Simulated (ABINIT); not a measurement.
# BaH2 (P6_3/mmc): a self-consistent loop beyond G0W0, cycle by cycle

Wanted: G0W0 and self-consistent gaps of BaH2 (P6_3/mmc), with the cost of the cycles.

Method: PBEsol and many-body steps on it, plane waves, in ABINIT 10.8.3.

Most raw output is cut from this account.

### 1. Set-up

Symmetry: P6_3/mmc, No. 194, hexagonal system. Conventional cell: a = 4.462 Å, b = 4.462 Å, c = 6.055 Å, α = 90.00°, β = 90.00°, γ = 120.00°. Nearest to Ba lie 11 H at 2.58 to 3.03 Å. Nearest to H lie 5 Ba at 2.58 to 3.03 Å and 6 H at 2.99 Å. Nearest to H lie 6 Ba at 2.99 Å and 8 H at 2.99 to 3.03 Å. Farther neighbours are not listed.

The cell and positions are those that the Materials Project relaxed with its own functionals (PBE, PBE+U or r2SCAN), kept fixed. Spin-orbit coupling is left out unless a step names it.

### 2. Empty states on the mesh, 3×3×2 mesh, 145 bands

This step: ABINIT 10.8.3; DFT, PBEsol, plane waves, norm-conserving pseudopotentials.

The sums over transitions need many empty states on a uniform mesh; this step solves for them.

File run.abi:

```
acell 3*1.0 Angstrom
rprim 
  4.462025052349 0.000000000014 0.000000000000
  -2.231012526186 3.864227047650 0.000000000000
  0.000000000000 0.000000000000 6.055292590000
ntypat 2
znucl 56 1
natom 6
typat 1 1 2 2 2 2
xred 
  0.666666666667 0.333333333333 0.750000000000
  0.333333333333 0.666666666667 0.250000000000
  0.333333333333 0.666666666667 0.750000000000
  0.666666666667 0.333333333333 0.250000000000
  0.000000000000 0.000000000000 0.500000000000
  0.000000000000 0.000000000000 0.000000000000
pp_dirpath "pseudos"
pseudos "Ba.upf, H.upf"
ecut 32
ngkpt 3 3 2
nshiftk 1
shiftk 0 0 0
kptopt 1
chksymbreak 0
iscf -2
irdden 1
istwfk *1
nband 145
nbdbuf 12
tolwfr 1e-09
nstep 60
prtvol 0
indata_prefix "in"
outdata_prefix "out"
tmpdata_prefix "tmp"
```

Started as:

```sh
OMP_NUM_THREADS=1 mpirun -n 4 abinit run.abi > log
```

Run time: 59 s. Hardware: 4 MPI ranks of Intel Xeon Platinum 8488C (Sapphire Rapids), shared host; peak memory 0.42 GiB; 3.9 min of CPU time.

Numbers from this step:

- gap: 1.473 eV
- k of the valence top: 0, 0, 0
- k of the conduction bottom: 0.3333, 0.3333, 0.5
- least direct gap: 2.725 eV
- k points computed: 6
- lowest point of the top converged band, above the valence top: 55.1689 eV

On this mesh the gap is 1.473 eV.

The density comes from a self-consistent run that is not shown.

### 3. Screening, 3×3×2 mesh, 133 bands, screening to 108.8 eV

The RPA dielectric matrix is built and inverted for each q.

This step: RPA screening on PBEsol, plane waves, norm-conserving pseudopotentials.

Edit run.abi of step 2 so:

```diff
@@ -24,10 +24,11 @@
 chksymbreak 0
-iscf -2
-irdden 1
 istwfk *1
-nband 145
-nbdbuf 12
-tolwfr 1e-09
-nstep 60
-prtvol 0
+occopt 1
+irdwfk 1
+optdriver 3
+nband 133
+ecuteps 4
+inclvkb 2
+awtr 1
+symchi 1
 indata_prefix "in"
```

Elapsed: 23 s, on 4 MPI ranks; peak memory 1 GiB.

This step gave:

* ε∞ with local fields, on this mesh, along the program's q direction: 5.841
* the same without local fields: 6.504
* plasma frequency: 17.80 eV
* plane waves in the screening matrix: 287

Local fields lower ε∞ by 10 %. On a Γ-centred mesh this coarse the value itself is usually too large, while a short band sum pulls it down.

### 4. G0W0

The self-energy is evaluated for the states that the input lists, and the levels follow from it, in one-shot runs by the linearised quasiparticle equation.

This step: G0W0 on PBEsol, plane waves, norm-conserving pseudopotentials.

Edit run.abi of step 3 so:

```diff
@@ -27,8 +27,17 @@
 irdwfk 1
-optdriver 3
+optdriver 4
 nband 133
+gwcalctyp 0
+ecutsigx 32
+symsigma 1
+nkptgw 2
+kptgw 
+  0.0000000000 0.0000000000 0.0000000000
+  0.3333333333 0.3333333333 0.5000000000
+bdgw 
+  11 14
+  11 14
 ecuteps 4
-inclvkb 2
-awtr 1
-symchi 1
+irdscr 1
+ppmodel 1
 indata_prefix "in"
```

It took 9.9 s on 4 MPI ranks; peak memory 0.88 GiB.

This step gave:

```yaml
g0w0_gap_on_the_points_computed: 2.989 eV
starting_gap_on_the_mesh: 1.473 eV
k_of_the_valence_top: 0, 0, 0
k_of_the_conduction_bottom: 0.3333, 0.3333, 0.5
z_at_the_valence_top: 0.776
z_at_the_conduction_bottom: 0.814
least_direct_g0w0_gap_on_the_computed_points: 4.304 eV
```

The gap on the mesh goes from 1.47 eV to 2.99 eV, a correction of +1.52 eV.

### 5. Self-consistent COHSEX, cycle 1

This step: self-consistent COHSEX on PBEsol, plane waves, norm-conserving pseudopotentials.

Edit run.abi of step 4 so:

```diff
@@ -29,15 +29,23 @@
 nband 133
-gwcalctyp 0
+gwcalctyp 27
 ecutsigx 32
-symsigma 1
-nkptgw 2
+symsigma 0
+nkptgw 6
 kptgw 
   0.0000000000 0.0000000000 0.0000000000
+  0.3333333333 0.0000000000 0.0000000000
+  0.3333333333 0.3333333333 0.0000000000
+  0.0000000000 0.0000000000 0.5000000000
+  0.3333333333 0.0000000000 0.5000000000
   0.3333333333 0.3333333333 0.5000000000
 bdgw 
-  11 14
-  11 14
+  9 18
+  9 18
+  9 18
+  9 18
+  9 18
+  9 18
 ecuteps 4
 irdscr 1
-ppmodel 1
+rhoqpmix 0.3
 indata_prefix "in"
```

It took 15 s on 4 MPI ranks; peak memory 1.1 GiB; 60 s of CPU time.

Numbers from this step:

```yaml
quasiparticle_gap_on_the_mesh: 3.74 eV
gap_of_the_density_functional_on_the_mesh: 1.473 eV
k_of_the_valence_top: 0, 0, 0
k_of_the_conduction_bottom: 0.3333, 0.3333, 0.5
z_at_the_valence_top: 1
z_at_the_conduction_bottom: 1
least_direct_quasiparticle_gap_on_the_computed_points: 5.062 eV
```

Against G0W0 in ABINIT (3×3×2 mesh, 133 bands, screening to 108.8 eV, Godby-Needs plasmon pole), the gap moves by +0.751 eV.

### 6. Screening, 3×3×2 mesh, 133 bands, screening to 108.8 eV

This step: RPA screening on PBEsol, plane waves, norm-conserving pseudopotentials.

Edit run.abi of step 5 so:

```diff
@@ -27,25 +27,15 @@
 irdwfk 1
-optdriver 4
+optdriver 3
 nband 133
+ecuteps 4
+inclvkb 2
+awtr 1
+symchi 1
 gwcalctyp 27
-ecutsigx 32
-symsigma 0
-nkptgw 6
-kptgw 
-  0.0000000000 0.0000000000 0.0000000000
-  0.3333333333 0.0000000000 0.0000000000
-  0.3333333333 0.3333333333 0.0000000000
-  0.0000000000 0.0000000000 0.5000000000
-  0.3333333333 0.0000000000 0.5000000000
-  0.3333333333 0.3333333333 0.5000000000
-bdgw 
-  9 18
-  9 18
-  9 18
-  9 18
-  9 18
-  9 18
-ecuteps 4
-irdscr 1
-rhoqpmix 0.3
+nfreqre 1
+nfreqim 0
+mbpt_sciss 2.378 eV
+nqptdm 1
+qptdm 
+  0 0 0
 indata_prefix "in"
```

Elapsed: 11 s, on 4 MPI ranks; peak memory 0.98 GiB; 42 s of CPU time.

Numbers from this step:

| Item | Value |
| --- | --- |
| ε∞ with local fields, on this mesh, along the program's q direction | 4.293 |
| the same without local fields | 4.679 |
| plasma frequency | 17.80 eV |
| plane waves in the screening matrix | 287 |

This screening uses the functional's bands under a rigid shift, the mean opening of the cycle before.

### 7. Screening, 3×3×2 mesh, 133 bands, screening to 108.8 eV

This step: RPA screening on PBEsol from quasiparticle energies and orbitals, plane waves, norm-conserving pseudopotentials.

Edit run.abi of step 6 so:

```diff
@@ -36,6 +36,10 @@
 nfreqim 0
-mbpt_sciss 2.378 eV
-nqptdm 1
+irdqps 1
+nqptdm 5
 qptdm 
-  0 0 0
+  0.3333333333 0.0000000000 0.0000000000
+  0.3333333333 0.3333333333 0.0000000000
+  0.0000000000 0.0000000000 0.5000000000
+  0.3333333333 0.0000000000 0.5000000000
+  0.3333333333 0.3333333333 0.5000000000
 indata_prefix "in"
```

File mrgscr.stdin:

```
2
merged
q0_SCR
out_SCR
1
```

Started as:

```sh
OMP_NUM_THREADS=1 mpirun -n 4 abinit run.abi > log; mrgscr < mrgscr.stdin
```

Wall time 11 s (4 MPI ranks); peak memory 0.81 GiB.

This step gave:

- plasma frequency: 17.80 eV
- plane waves in the screening matrix: 287

This screening reads the quasiparticle levels of the cycle before.

### 8. Self-consistent COHSEX, cycle 2

The corrected levels of the last cycle go back in.

This step: self-consistent COHSEX on PBEsol, plane waves, norm-conserving pseudopotentials.

Edit run.abi of step 7 so:

```diff
@@ -27,14 +27,10 @@
 irdwfk 1
-optdriver 3
+optdriver 4
 nband 133
-ecuteps 4
-inclvkb 2
-awtr 1
-symchi 1
 gwcalctyp 27
-nfreqre 1
-nfreqim 0
-irdqps 1
-nqptdm 5
-qptdm 
+ecutsigx 32
+symsigma 0
+nkptgw 6
+kptgw 
+  0.0000000000 0.0000000000 0.0000000000
   0.3333333333 0.0000000000 0.0000000000
@@ -44,2 +40,13 @@
   0.3333333333 0.3333333333 0.5000000000
+bdgw 
+  9 18
+  9 18
+  9 18
+  9 18
+  9 18
+  9 18
+ecuteps 4
+irdscr 1
+irdqps 1
+rhoqpmix 0.3
 indata_prefix "in"
```

Started as:

```sh
OMP_NUM_THREADS=1 mpirun -n 4 abinit run.abi > log
```

Wall time 15 s (4 MPI ranks); peak memory 1.1 GiB.

Numbers from this step:

```yaml
quasiparticle_gap_on_the_mesh: 4.223 eV
gap_of_the_density_functional_on_the_mesh: 1.473 eV
k_of_the_valence_top: 0, 0, 0
k_of_the_conduction_bottom: 0.3333, 0.3333, 0.5
least_direct_quasiparticle_gap_on_the_computed_points: 5.535 eV
```

Against the cycle before, the gap moves by +0.483 eV.

### 9. Screening, 3×3×2 mesh, 133 bands, screening to 108.8 eV

This step: RPA screening on PBEsol, plane waves, norm-conserving pseudopotentials.

Edit run.abi of step 8 so:

```diff
@@ -27,26 +27,15 @@
 irdwfk 1
-optdriver 4
+optdriver 3
 nband 133
+ecuteps 4
+inclvkb 2
+awtr 1
+symchi 1
 gwcalctyp 27
-ecutsigx 32
-symsigma 0
-nkptgw 6
-kptgw 
-  0.0000000000 0.0000000000 0.0000000000
-  0.3333333333 0.0000000000 0.0000000000
-  0.3333333333 0.3333333333 0.0000000000
-  0.0000000000 0.0000000000 0.5000000000
-  0.3333333333 0.0000000000 0.5000000000
-  0.3333333333 0.3333333333 0.5000000000
-bdgw 
-  9 18
-  9 18
-  9 18
-  9 18
-  9 18
-  9 18
-ecuteps 4
-irdscr 1
-irdqps 1
-rhoqpmix 0.3
+nfreqre 1
+nfreqim 0
+mbpt_sciss 2.876 eV
+nqptdm 1
+qptdm 
+  0 0 0
 indata_prefix "in"
```

The job ended after 10 s (4 MPI ranks; peak memory 1 GiB).

Numbers from this step:

- ε∞ with local fields, on this mesh, along the program's q direction: 4.099
- the same without local fields: 4.454
- plasma frequency: 17.80 eV
- plane waves in the screening matrix: 287

This screening uses the functional's bands under a rigid shift, the mean opening of the cycle before.

### 10. Screening, 3×3×2 mesh, 133 bands, screening to 108.8 eV

This step: RPA screening on PBEsol from quasiparticle energies and orbitals, plane waves, norm-conserving pseudopotentials.

Edit run.abi of step 9 so:

```diff
@@ -36,6 +36,10 @@
 nfreqim 0
-mbpt_sciss 2.876 eV
-nqptdm 1
+irdqps 1
+nqptdm 5
 qptdm 
-  0 0 0
+  0.3333333333 0.0000000000 0.0000000000
+  0.3333333333 0.3333333333 0.0000000000
+  0.0000000000 0.0000000000 0.5000000000
+  0.3333333333 0.0000000000 0.5000000000
+  0.3333333333 0.3333333333 0.5000000000
 indata_prefix "in"
```

mrgscr.stdin is that of step 7.

Started as:

```sh
OMP_NUM_THREADS=1 mpirun -n 4 abinit run.abi > log; mrgscr < mrgscr.stdin
```

It took 11 s on 4 MPI ranks; peak memory 0.8 GiB.

This step gave:

```
plasma frequency                    : 17.80 eV
plane waves in the screening matrix : 287
```

This screening reads the quasiparticle levels of the cycle before.

### 11. Self-consistent COHSEX, cycle 3

This step: self-consistent COHSEX on PBEsol, plane waves, norm-conserving pseudopotentials.

Edit run.abi of step 10 so:

```diff
@@ -27,14 +27,10 @@
 irdwfk 1
-optdriver 3
+optdriver 4
 nband 133
-ecuteps 4
-inclvkb 2
-awtr 1
-symchi 1
 gwcalctyp 27
-nfreqre 1
-nfreqim 0
-irdqps 1
-nqptdm 5
-qptdm 
+ecutsigx 32
+symsigma 0
+nkptgw 6
+kptgw 
+  0.0000000000 0.0000000000 0.0000000000
   0.3333333333 0.0000000000 0.0000000000
@@ -44,2 +40,13 @@
   0.3333333333 0.3333333333 0.5000000000
+bdgw 
+  9 18
+  9 18
+  9 18
+  9 18
+  9 18
+  9 18
+ecuteps 4
+irdscr 1
+irdqps 1
+rhoqpmix 0.3
 indata_prefix "in"
```

Started as:

```sh
OMP_NUM_THREADS=1 mpirun -n 4 abinit run.abi > log
```

Run time: 14 s. Hardware: 4 MPI ranks; peak memory 1.1 GiB.

This step gave:

| Property | Result |
| --- | --- |
| quasiparticle gap on the mesh | 4.262 eV |
| gap of the density functional on the mesh | 1.473 eV |
| k of the valence top | 0, 0, 0 |
| k of the conduction bottom | 0.3333, 0.3333, 0.5 |
| least direct quasiparticle gap on the computed points | 5.578 eV |

Against the cycle before, the gap moves by +0.039 eV.

### 12. Screening, 3×3×2 mesh, 133 bands, screening to 108.8 eV

This step: RPA screening on PBEsol, plane waves, norm-conserving pseudopotentials.

Edit run.abi of step 11 so:

```diff
@@ -27,26 +27,15 @@
 irdwfk 1
-optdriver 4
+optdriver 3
 nband 133
+ecuteps 4
+inclvkb 2
+awtr 1
+symchi 1
 gwcalctyp 27
-ecutsigx 32
-symsigma 0
-nkptgw 6
-kptgw 
-  0.0000000000 0.0000000000 0.0000000000
-  0.3333333333 0.0000000000 0.0000000000
-  0.3333333333 0.3333333333 0.0000000000
-  0.0000000000 0.0000000000 0.5000000000
-  0.3333333333 0.0000000000 0.5000000000
-  0.3333333333 0.3333333333 0.5000000000
-bdgw 
-  9 18
-  9 18
-  9 18
-  9 18
-  9 18
-  9 18
-ecuteps 4
-irdscr 1
-irdqps 1
-rhoqpmix 0.3
+nfreqre 1
+nfreqim 0
+mbpt_sciss 2.921 eV
+nqptdm 1
+qptdm 
+  0 0 0
 indata_prefix "in"
```

It took 9.8 s on 4 MPI ranks; peak memory 1 GiB; 38 s of CPU time.

Numbers from this step:

```
ε∞ with local fields, on this mesh, along the program's q direction : 4.082
the same without local fields                                       : 4.436
plasma frequency                                                    : 17.80 eV
plane waves in the screening matrix                                 : 287
```

This screening uses the functional's bands under a rigid shift, the mean opening of the cycle before.

### 13. Screening, 3×3×2 mesh, 133 bands, screening to 108.8 eV

This step: RPA screening on PBEsol from quasiparticle energies and orbitals, plane waves, norm-conserving pseudopotentials.

Edit run.abi of step 12 so:

```diff
@@ -36,6 +36,10 @@
 nfreqim 0
-mbpt_sciss 2.921 eV
-nqptdm 1
+irdqps 1
+nqptdm 5
 qptdm 
-  0 0 0
+  0.3333333333 0.0000000000 0.0000000000
+  0.3333333333 0.3333333333 0.0000000000
+  0.0000000000 0.0000000000 0.5000000000
+  0.3333333333 0.0000000000 0.5000000000
+  0.3333333333 0.3333333333 0.5000000000
 indata_prefix "in"
```

mrgscr.stdin is that of step 10.

Started as:

```sh
OMP_NUM_THREADS=1 mpirun -n 4 abinit run.abi > log; mrgscr < mrgscr.stdin
```

It took 17 s on 4 MPI ranks; peak memory 0.81 GiB; 67 s of CPU time.

This step gave:

```
plasma frequency                    : 17.80 eV
plane waves in the screening matrix : 287
```

This screening reads the quasiparticle levels of the cycle before.

### 14. Self-consistent COHSEX, cycle 4

This step: self-consistent COHSEX on PBEsol, plane waves, norm-conserving pseudopotentials.

Edit run.abi of step 13 so:

```diff
@@ -27,14 +27,10 @@
 irdwfk 1
-optdriver 3
+optdriver 4
 nband 133
-ecuteps 4
-inclvkb 2
-awtr 1
-symchi 1
 gwcalctyp 27
-nfreqre 1
-nfreqim 0
-irdqps 1
-nqptdm 5
-qptdm 
+ecutsigx 32
+symsigma 0
+nkptgw 6
+kptgw 
+  0.0000000000 0.0000000000 0.0000000000
   0.3333333333 0.0000000000 0.0000000000
@@ -44,2 +40,13 @@
   0.3333333333 0.3333333333 0.5000000000
+bdgw 
+  9 18
+  9 18
+  9 18
+  9 18
+  9 18
+  9 18
+ecuteps 4
+irdscr 1
+irdqps 1
+rhoqpmix 0.3
 indata_prefix "in"
```

Started as:

```sh
OMP_NUM_THREADS=1 mpirun -n 4 abinit run.abi > log
```

Elapsed: 17 s, on 4 MPI ranks; peak memory 1.1 GiB; 68 s of CPU time.

Numbers from this step:

```yaml
quasiparticle_gap_on_the_mesh: 4.226 eV
gap_of_the_density_functional_on_the_mesh: 1.473 eV
k_of_the_valence_top: 0, 0, 0
k_of_the_conduction_bottom: 0.3333, 0.3333, 0.5
least_direct_quasiparticle_gap_on_the_computed_points: 5.548 eV
```

Against the cycle before, the gap moves by −0.036 eV.

### 15. Screening, 3×3×2 mesh, 133 bands, screening to 108.8 eV

This step: RPA screening on PBEsol, plane waves, norm-conserving pseudopotentials.

Edit run.abi of step 14 so:

```diff
@@ -27,26 +27,15 @@
 irdwfk 1
-optdriver 4
+optdriver 3
 nband 133
+ecuteps 4
+inclvkb 2
+awtr 1
+symchi 1
 gwcalctyp 27
-ecutsigx 32
-symsigma 0
-nkptgw 6
-kptgw 
-  0.0000000000 0.0000000000 0.0000000000
-  0.3333333333 0.0000000000 0.0000000000
-  0.3333333333 0.3333333333 0.0000000000
-  0.0000000000 0.0000000000 0.5000000000
-  0.3333333333 0.0000000000 0.5000000000
-  0.3333333333 0.3333333333 0.5000000000
-bdgw 
-  9 18
-  9 18
-  9 18
-  9 18
-  9 18
-  9 18
-ecuteps 4
-irdscr 1
-irdqps 1
-rhoqpmix 0.3
+nfreqre 1
+nfreqim 0
+mbpt_sciss 2.893 eV
+nqptdm 1
+qptdm 
+  0 0 0
 indata_prefix "in"
```

Wall time 14 s (4 MPI ranks); peak memory 0.92 GiB.

Numbers from this step:

| Quantity | Value |
| --- | --- |
| ε∞ with local fields, on this mesh, along the program's q direction | 4.092 |
| the same without local fields | 4.447 |
| plasma frequency | 17.80 eV |
| plane waves in the screening matrix | 287 |

This screening uses the functional's bands under a rigid shift, the mean opening of the cycle before.

### 16. Screening, 3×3×2 mesh, 133 bands, screening to 108.8 eV

This step: RPA screening on PBEsol from quasiparticle energies and orbitals, plane waves, norm-conserving pseudopotentials.

Edit run.abi of step 15 so:

```diff
@@ -36,6 +36,10 @@
 nfreqim 0
-mbpt_sciss 2.893 eV
-nqptdm 1
+irdqps 1
+nqptdm 5
 qptdm 
-  0 0 0
+  0.3333333333 0.0000000000 0.0000000000
+  0.3333333333 0.3333333333 0.0000000000
+  0.0000000000 0.0000000000 0.5000000000
+  0.3333333333 0.0000000000 0.5000000000
+  0.3333333333 0.3333333333 0.5000000000
 indata_prefix "in"
```

mrgscr.stdin is that of step 13.

Started as:

```sh
OMP_NUM_THREADS=1 mpirun -n 4 abinit run.abi > log; mrgscr < mrgscr.stdin
```

The job ended after 14 s (4 MPI ranks; peak memory 0.81 GiB; 56 s of CPU time).

This step gave:

```
plasma frequency                    : 17.80 eV
plane waves in the screening matrix : 287
```

This screening reads the quasiparticle levels of the cycle before.

### 17. Self-consistent COHSEX, cycle 5

This step: self-consistent COHSEX on PBEsol, plane waves, norm-conserving pseudopotentials.

Edit run.abi of step 16 so:

```diff
@@ -27,14 +27,10 @@
 irdwfk 1
-optdriver 3
+optdriver 4
 nband 133
-ecuteps 4
-inclvkb 2
-awtr 1
-symchi 1
 gwcalctyp 27
-nfreqre 1
-nfreqim 0
-irdqps 1
-nqptdm 5
-qptdm 
+ecutsigx 32
+symsigma 0
+nkptgw 6
+kptgw 
+  0.0000000000 0.0000000000 0.0000000000
   0.3333333333 0.0000000000 0.0000000000
@@ -44,2 +40,13 @@
   0.3333333333 0.3333333333 0.5000000000
+bdgw 
+  9 18
+  9 18
+  9 18
+  9 18
+  9 18
+  9 18
+ecuteps 4
+irdscr 1
+irdqps 1
+rhoqpmix 0.3
 indata_prefix "in"
```

Started as:

```sh
OMP_NUM_THREADS=1 mpirun -n 4 abinit run.abi > log
```

Elapsed: 17 s, on 4 MPI ranks; peak memory 1.1 GiB.

This step gave:

- quasiparticle gap on the mesh: 4.190 eV
- gap of the density functional on the mesh: 1.473 eV
- k of the valence top: 0, 0, 0
- k of the conduction bottom: 0.3333, 0.3333, 0.5
- least direct quasiparticle gap on the computed points: 5.518 eV

Against the cycle before, the gap moves by −0.036 eV.

### 18. Screening, 3×3×2 mesh, 133 bands, screening to 108.8 eV

This step: RPA screening on PBEsol, plane waves, norm-conserving pseudopotentials.

Edit run.abi of step 17 so:

```diff
@@ -27,26 +27,15 @@
 irdwfk 1
-optdriver 4
+optdriver 3
 nband 133
+ecuteps 4
+inclvkb 2
+awtr 1
+symchi 1
 gwcalctyp 27
-ecutsigx 32
-symsigma 0
-nkptgw 6
-kptgw 
-  0.0000000000 0.0000000000 0.0000000000
-  0.3333333333 0.0000000000 0.0000000000
-  0.3333333333 0.3333333333 0.0000000000
-  0.0000000000 0.0000000000 0.5000000000
-  0.3333333333 0.0000000000 0.5000000000
-  0.3333333333 0.3333333333 0.5000000000
-bdgw 
-  9 18
-  9 18
-  9 18
-  9 18
-  9 18
-  9 18
-ecuteps 4
-irdscr 1
-irdqps 1
-rhoqpmix 0.3
+nfreqre 1
+nfreqim 0
+mbpt_sciss 2.862 eV
+nqptdm 1
+qptdm 
+  0 0 0
 indata_prefix "in"
```

Wall time 14 s (4 MPI ranks); peak memory 1 GiB; 54 s of CPU time.

Numbers from this step:

- ε∞ with local fields, on this mesh, along the program's q direction: 4.104
- the same without local fields: 4.460
- plasma frequency: 17.80 eV
- plane waves in the screening matrix: 287

This screening uses the functional's bands under a rigid shift, the mean opening of the cycle before.

### 19. Screening, 3×3×2 mesh, 133 bands, screening to 108.8 eV

This step: RPA screening on PBEsol from quasiparticle energies and orbitals, plane waves, norm-conserving pseudopotentials.

Edit run.abi of step 18 so:

```diff
@@ -36,6 +36,10 @@
 nfreqim 0
-mbpt_sciss 2.862 eV
-nqptdm 1
+irdqps 1
+nqptdm 5
 qptdm 
-  0 0 0
+  0.3333333333 0.0000000000 0.0000000000
+  0.3333333333 0.3333333333 0.0000000000
+  0.0000000000 0.0000000000 0.5000000000
+  0.3333333333 0.0000000000 0.5000000000
+  0.3333333333 0.3333333333 0.5000000000
 indata_prefix "in"
```

mrgscr.stdin is that of step 16.

Started as:

```sh
OMP_NUM_THREADS=1 mpirun -n 4 abinit run.abi > log; mrgscr < mrgscr.stdin
```

Run time: 14 s. Hardware: 4 MPI ranks; peak memory 0.81 GiB.

This step gave:

- plasma frequency: 17.80 eV
- plane waves in the screening matrix: 287

This screening reads the quasiparticle levels of the cycle before.

(Continued in part 2 of 2.)

[Paths, hosts, dates, memory and timing lines, banners, echoed tables and standing remarks are left out of the program output.]

[Logs are printed without paths, hosts, clocks, repeated set-up lines and the standing remarks that a program may print on its own settings, such as how far it seeks lower states.]

[Runs of the session that timed out or met a known fault of the program may be left out.]

[Hosts, paths, dates, database ids (printed as entryN), source tags and the programs' standing remarks are cut or masked in the printed files.]

[G0W0 gaps are taken among the corrected bands and points alone; a level outside them can change the order at an edge.]

[Where the unnamed code stands beside ABINIT at settings called matched, ABINIT's density can come from a denser mesh and the files from another edition; pairs whose starting gaps differed by over 0.03 eV were left out, so agreement reads better than it is.]
